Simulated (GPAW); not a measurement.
# hexane-1,6-dithiol between two Ag chains: converging a transmission, part 3 of 3

How do the numerical settings move the conductance of hexane-1,6-dithiol between two Ag chains?

GPAW 26.7.0; GPAW LCAO, PAW setups; Landauer transmission from Green's functions with principal layers (ASE), zero bias.

So far, conductance (G₀): step 2 (the reference run) 0.00987; step 10 (smearing 0.2 eV) 0.00345; step 11 (smearing 0.4 eV) 0.00127; step 13 (k-points along the lead 21, n lead 2, period 5.32 Å) 0.0135; step 14 (k-points along the lead 14, n lead 3, period 7.98 Å) 0.00977. Also open channels of the lead at the Fermi level (one spin): step 2 1; step 8 (smearing 0.01 eV) 1; step 9 (smearing 0.03 eV) 1; step 13 2; step 14 1.

## (17) Broadening: eta = 1e-06

The broadening keeps the Green's functions finite; too large a value absorbs electrons where channels are open and leaks them where none are.

This step: GPAW LCAO, PAW setups; Landauer transmission from Green's functions with principal layers (ASE), zero bias (GPAW 26.7.0).

Contents of run.py:

```python
import json
import numpy as np
from ase import Atoms
from ase.transport.calculators import TransportCalculator
from gpaw import GPAW, FermiDirac
from gpaw.lcao.tools import get_lcao_hamiltonian
from scipy.linalg import eigh

# The junction with lead layers at both ends, along the third cell vector
device = Atoms(
    ['Ag', 'Ag', 'Ag', 'Ag', 'Ag', 'Ag', 'S', 'H', 'C', 'H', 'H', 'C', 'H', 'H', 'C', 'H', 'H', 'C', 'H', 'H', 'C', 'H', 'H', 'C', 'H', 'S', 'Ag', 'Ag', 'Ag', 'Ag', 'Ag', 'Ag'],
    positions=[
        [6.24094, 5.16901, 1.33000],
        [6.24094, 5.16901, 3.99000],
        [6.24094, 5.16901, 6.65000],
        [6.24094, 5.16901, 9.31000],
        [6.24094, 5.16901, 11.97000],
        [6.24094, 5.16901, 14.63000],
        [7.47113, 5.09213, 16.73578],
        [6.33224, 6.58729, 18.22548],
        [6.68979, 5.55586, 18.30717],
        [5.82190, 4.90811, 18.46698],
        [8.55348, 6.06410, 19.28198],
        [7.68278, 5.41968, 19.45769],
        [8.04715, 4.38647, 19.52082],
        [6.66687, 6.83702, 20.73472],
        [7.03385, 5.80486, 20.78982],
        [6.16469, 5.16174, 20.97430],
        [8.89146, 6.31885, 21.76537],
        [8.02326, 5.67428, 21.94932],
        [8.39179, 4.64263, 22.00346],
        [7.00368, 7.08802, 23.21903],
        [7.37389, 6.05690, 23.28194],
        [6.50704, 5.40772, 23.45890],
        [9.23187, 6.58192, 24.26861],
        [8.36969, 5.92738, 24.43131],
        [8.73503, 4.89866, 24.51222],
        [7.59261, 6.38738, 26.00654],
        [6.24094, 5.16901, 27.63201],
        [6.24094, 5.16901, 30.29201],
        [6.24094, 5.16901, 32.95201],
        [6.24094, 5.16901, 35.61201],
        [6.24094, 5.16901, 38.27201],
        [6.24094, 5.16901, 40.93201]],
    cell=[[12.48187, 0.0, 0.0], [0.0, 10.33802, 0.0], [0.0, 0.0, 42.26201]],
    pbc=True)

# One principal layer of the lead: the first 4 atoms of the device
lead = Atoms(
    ['Ag', 'Ag', 'Ag', 'Ag'],
    positions=[
        [6.24094, 5.16901, 1.33000],
        [6.24094, 5.16901, 3.99000],
        [6.24094, 5.16901, 6.65000],
        [6.24094, 5.16901, 9.31000]],
    cell=[[12.48187, 0.0, 0.0], [0.0, 10.33802, 0.0], [0.0, 0.0, 10.64]],
    pbc=True)

settings = dict(mode='lcao', basis='dzp', xc='LDA', h=0.2,
                occupations=FermiDirac(0.1), maxiter=250,
                mixer=dict(beta=0.1, nmaxold=8, weight=100.0),
                convergence=dict(density=0.0001))
energies = np.arange(-3, 3 + 1e-9, 0.075)
eta = 1e-06
n1, n2 = 1, 1
# k and -k transmit alike, so half of the mesh across the current serves
mesh = [(i, j) for i in range(n1) for j in range(n2) if (i, j) <= (-i % n1, -j % n2)]
weights = np.array([1 if (i, j) == (-i % n1, -j % n2) else 2 for i, j in mesh]) / (n1 * n2)

# [... helper functions left out ...]
fermi_lead = ground_state(lead, (1, 1, 11), 'lead.txt')
fermi_device = ground_state(device, (1, 1, 2), 'device.txt')
# [... loop over the mesh left out, but for ...]
        # Shift the lead onto the potential of the device's first layer
        shift = ((H[:, 0, 0] - H0[:, 0, 0]) / S0[0, 0]).real.mean()
# [...]
kT = 8.617333e-5 * 300
bias = [0.1, 0.2, 0.5, 1.0, 1.5, 2.0]
# [... integrals and printing left out ...]
```

The run is started by

```bash
OMP_NUM_THREADS=1 OPENBLAS_NUM_THREADS=2 python run.py
```

The job ended after 3.7 min (2 threads of Intel Xeon Platinum 8175M at 2.50GHz (Skylake/Cascade Lake), shared host; peak memory 2.2 GiB).

This step gave:

| Item | Value |
| --- | --- |
| conductance | 0.009894 G₀ |
| thermopower | 92.07 μV/K |
| largest coupling past the next principal layer | 3.39e-5 eV |
| largest misfit of the first principal layer | 0.1303 eV |
| shift that aligns the lead | 0.005331 eV |
| basis functions of a principal layer | 108 |
| transmission at the Fermi level (one spin) | 0.008134 |

One spin. Table of transmission, zone mean by energy, zero at the Fermi level:

| energy (eV) | transmission, zone mean |
| --- | --- |
| -3.00 | 0.541 |
| -2.92 | 0.630 |
| -2.77 | 0.180 |
| -2.55 | 0.136 |
| -2.40 | 0.925 |
| -2.17 | 0.146 |
| -2.10 | 0.444 |
| -1.95 | 0.0391 |
| -1.73 | 0.00869 |
| -1.57 | 6.5e-5 |
| -1.35 | 0 |
| -1.12 | 0 |
| -0.90 | 0.0205 |
| -0.75 | 0.0211 |
| -0.53 | 0.00484 |
| -0.30 | 0.0324 |
| -0.23 | 0.360 |
| -0.07 | 0.0176 |
| 0.00 | 0.00813 |
| 0.07 | 0.00465 |
| 0.30 | 0.00147 |
| 0.53 | 6.8e-4 |
| 0.75 | 3.9e-4 |
| 0.90 | 2.9e-4 |
| 1.12 | 1.9e-4 |
| 1.35 | 1.3e-4 |
| 1.57 | 9.2e-5 |
| 1.73 | 7.1e-5 |
| 1.95 | 4.7e-5 |
| 2.17 | 2.8e-5 |
| 2.40 | 1.5e-5 |
| 2.55 | 7.6e-6 |
| 2.77 | 1.0e-6 |
| 3.00 | 1.3e-6 |

Crossings of the lead's bands, unfolded to its shortest repeat. Open channels, zone mean against energy, zero at the Fermi level:

energy (eV), open channels, zone mean and a bar:
```
    -3.00       3.00 ##################
    -2.85       3.00 ##################
    -2.70       3.00 ##################
    -2.55       3.00 ##################
    -2.33       5.00 ##############################
    -2.17       5.00 ##############################
    -2.02       3.00 ##################
    -1.88       3.00 ##################
    -1.73       3.00 ##################
    -1.57       1.00 ######
    -1.35       0.00 
    -1.20       0.00 
    -1.05       0.00 
    -0.90       1.00 ######
    -0.75       1.00 ######
    -0.60       1.00 ######
    -0.38       1.00 ######
    -0.23       1.00 ######
    -0.07       1.00 ######
     0.00       1.00 ######
     0.07       1.00 ######
     0.23       1.00 ######
     0.38       1.00 ######
     0.60       1.00 ######
     0.75       1.00 ######
     0.90       1.00 ######
     1.05       1.00 ######
     1.20       1.00 ######
     1.35       1.00 ######
     1.57       1.00 ######
     1.73       1.00 ######
     1.88       1.00 ######
     2.02       1.00 ######
     2.17       1.00 ######
     2.33       1.00 ######
     2.55       1.00 ######
     2.70       1.00 ######
     2.85       1.00 ######
     3.00       1.00 ######
```

Not self-consistent under bias; the bias window is split evenly. The current through one cell, from the zero-bias transmission by bias:

| bias (V) | current through one cell, from the zero-bias transmission (μA) |
| --- | --- |
| 0.100 | 0.0826 |
| 0.200 | 0.210 |
| 0.500 | 1.65 |
| 1.000 | 2.36 |
| 1.500 | 2.57 |
| 2.000 | 2.90 |

The conductance, 0.00989 G₀, lies 0.2 % above that of the base run.

## (18) Varying the broadening: eta = 0.001

Changes to run.py since step 17:

```diff
@@ -63,3 +63,3 @@
 energies = np.arange(-3, 3 + 1e-9, 0.075)
-eta = 1e-06
+eta = 0.001
 n1, n2 = 1, 1
```

Elapsed: 4 min, on 2 threads; peak memory 2.2 GiB.

Numbers from this step:

| Quantity | Value |
| --- | --- |
| conductance | 0.009678 G₀ |
| thermopower | 90.85 μV/K |
| transmission at the Fermi level (one spin) | 0.007980 |

One spin. Table of transmission, zone mean by energy, zero at the Fermi level:

| energy (eV) | transmission, zone mean |
| --- | --- |
| -3.0000 | 0.516 |
| -2.7750 | 0.171 |
| -2.4750 | 0.321 |
| -2.4000 | 0.858 |
| -2.2500 | 0.252 |
| -2.0250 | 0.0602 |
| -1.7250 | 0.00824 |
| -1.5000 | 7.2e-6 |
| -1.2750 | 0 |
| -0.9750 | 0.00380 |
| -0.7500 | 0.0201 |
| -0.5250 | 0.00470 |
| -0.2250 | 0.330 |
| 0.0000 | 0.00798 |
| 0.2250 | 0.00200 |
| 0.5250 | 6.7e-4 |
| 0.7500 | 3.9e-4 |
| 0.9750 | 2.5e-4 |
| 1.2750 | 1.5e-4 |
| 1.5000 | 1.0e-4 |
| 1.7250 | 7.0e-5 |
| 2.0250 | 4.0e-5 |
| 2.2500 | 2.3e-5 |
| 2.4750 | 1.1e-5 |
| 2.7750 | 1.0e-6 |
| 3.0000 | 1.3e-6 |

Crossings of the lead's bands, unfolded to its shortest repeat. Table of open channels, zone mean by energy, zero at the Fermi level:

| energy (eV) | open channels, zone mean |
| --- | --- |
| -3.00 | 3 |
| -2.77 | 3 |
| -2.55 | 3 |
| -2.40 | 3 |
| -2.17 | 5 |
| -1.95 | 3 |
| -1.73 | 3 |
| -1.57 | 1 |
| -1.35 | 0 |
| -1.12 | 0 |
| -0.90 | 1 |
| -0.75 | 1 |
| -0.53 | 1 |
| -0.30 | 1 |
| -0.07 | 1 |
| 0.00 | 1 |
| 0.07 | 1 |
| 0.30 | 1 |
| 0.53 | 1 |
| 0.75 | 1 |
| 0.90 | 1 |
| 1.12 | 1 |
| 1.35 | 1 |
| 1.57 | 1 |
| 1.73 | 1 |
| 1.95 | 1 |
| 2.17 | 1 |
| 2.40 | 1 |
| 2.55 | 1 |
| 2.77 | 1 |
| 3.00 | 1 |

Not self-consistent under bias; the bias window is split evenly. The current through one cell, from the zero-bias transmission by bias:

| bias (V) | current through one cell, from the zero-bias transmission (μA) |
| --- | --- |
| 0.100 | 0.0807 |
| 0.200 | 0.204 |
| 0.500 | 1.55 |
| 1.000 | 2.22 |
| 1.500 | 2.42 |
| 2.000 | 2.74 |

The conductance, 0.00968 G₀, lies 2.0 % below that of the base run.

## (19) Broadening: eta = 0.01

Changes to run.py since step 18:

```diff
@@ -63,3 +63,3 @@
 energies = np.arange(-3, 3 + 1e-9, 0.075)
-eta = 0.001
+eta = 0.01
 n1, n2 = 1, 1
```

It took 4 min on 2 threads; peak memory 2.2 GiB.

The conductance, 0.00795 G₀, lies 20 % below that of the base run.

## (20) Varying the broadening: eta = 0.05

Changes to run.py since step 19:

```diff
@@ -63,3 +63,3 @@
 energies = np.arange(-3, 3 + 1e-9, 0.075)
-eta = 0.01
+eta = 0.05
 n1, n2 = 1, 1
```

Run time: 4.7 min. Hardware: 2 threads; peak memory 2.2 GiB.

The conductance, 0.00331 G₀, lies 66 % below that of the base run.

## (21) Convergence in the broadening

This step: convergence of the conductance (GPAW 26.7.0).

Table of conductance by log10 of the broadening in eV:

| log10 of the broadening in eV | conductance (G₀) |
| --- | --- |
| -6.00 | 0.00989 |
| -4.00 | 0.00987 |
| -3.00 | 0.00968 |
| -2.00 | 0.00795 |
| -1.30 | 0.00331 |

## (22) Results

- conductance at the base settings: 0.00987 G₀
- range over the energy step (0.0125 to 0.2 eV): 0.00961 to 0.0128 G₀
- range over the smearing (0.01 to 0.4 eV): 0.00127 to 0.0658 G₀
- range over the periods in a principal layer (2 to 5): 0.00977 to 0.0135 G₀
- range over the broadening (1.0e-6 to 0.05 eV): 0.00331 to 0.00989 G₀

In words: At the base settings the conductance, averaged at 300 K, is 0.00987 G₀. In the energy step, 0.075 eV already gives the conductance within 3 % of the finest value tried; currents at finite bias may need more. The smearing of the SCF moves the conductance between 0.00127 and 0.0658 G₀; a narrow width also needs more k-points. In the periods in a principal layer, 3 already gives the conductance within 3 % of the finest value tried; currents at finite bias may need more. In the broadening, 0.001 eV already gives the conductance within 3 % of the finest value tried; currents at finite bias may need more. Over the ranges tried, the smearing moves it most, counted as a ratio. The geometry was built from estimated bond lengths and not relaxed, so the numbers describe this model structure. Semilocal functionals put molecular levels too near the Fermi level, so such conductances usually come out too high, and chain electrodes have a sharper density of states than real ones. An evenly spaced straight chain is an idealisation: free chains tend to dimerise, zigzag or, where a band edge lies near the Fermi level, turn magnetic. The currents use the zero-bias T(E) throughout, which holds only while the bias is small against the distance to the nearest feature.

[Logs are printed without paths, hosts, clocks, repeated set-up lines and the standing remarks that a program may print on its own settings, such as how far it seeks lower states.]

[Hosts, paths, dates, database ids (printed as entryN), source tags and the programs' standing remarks are cut or masked in the printed files.]
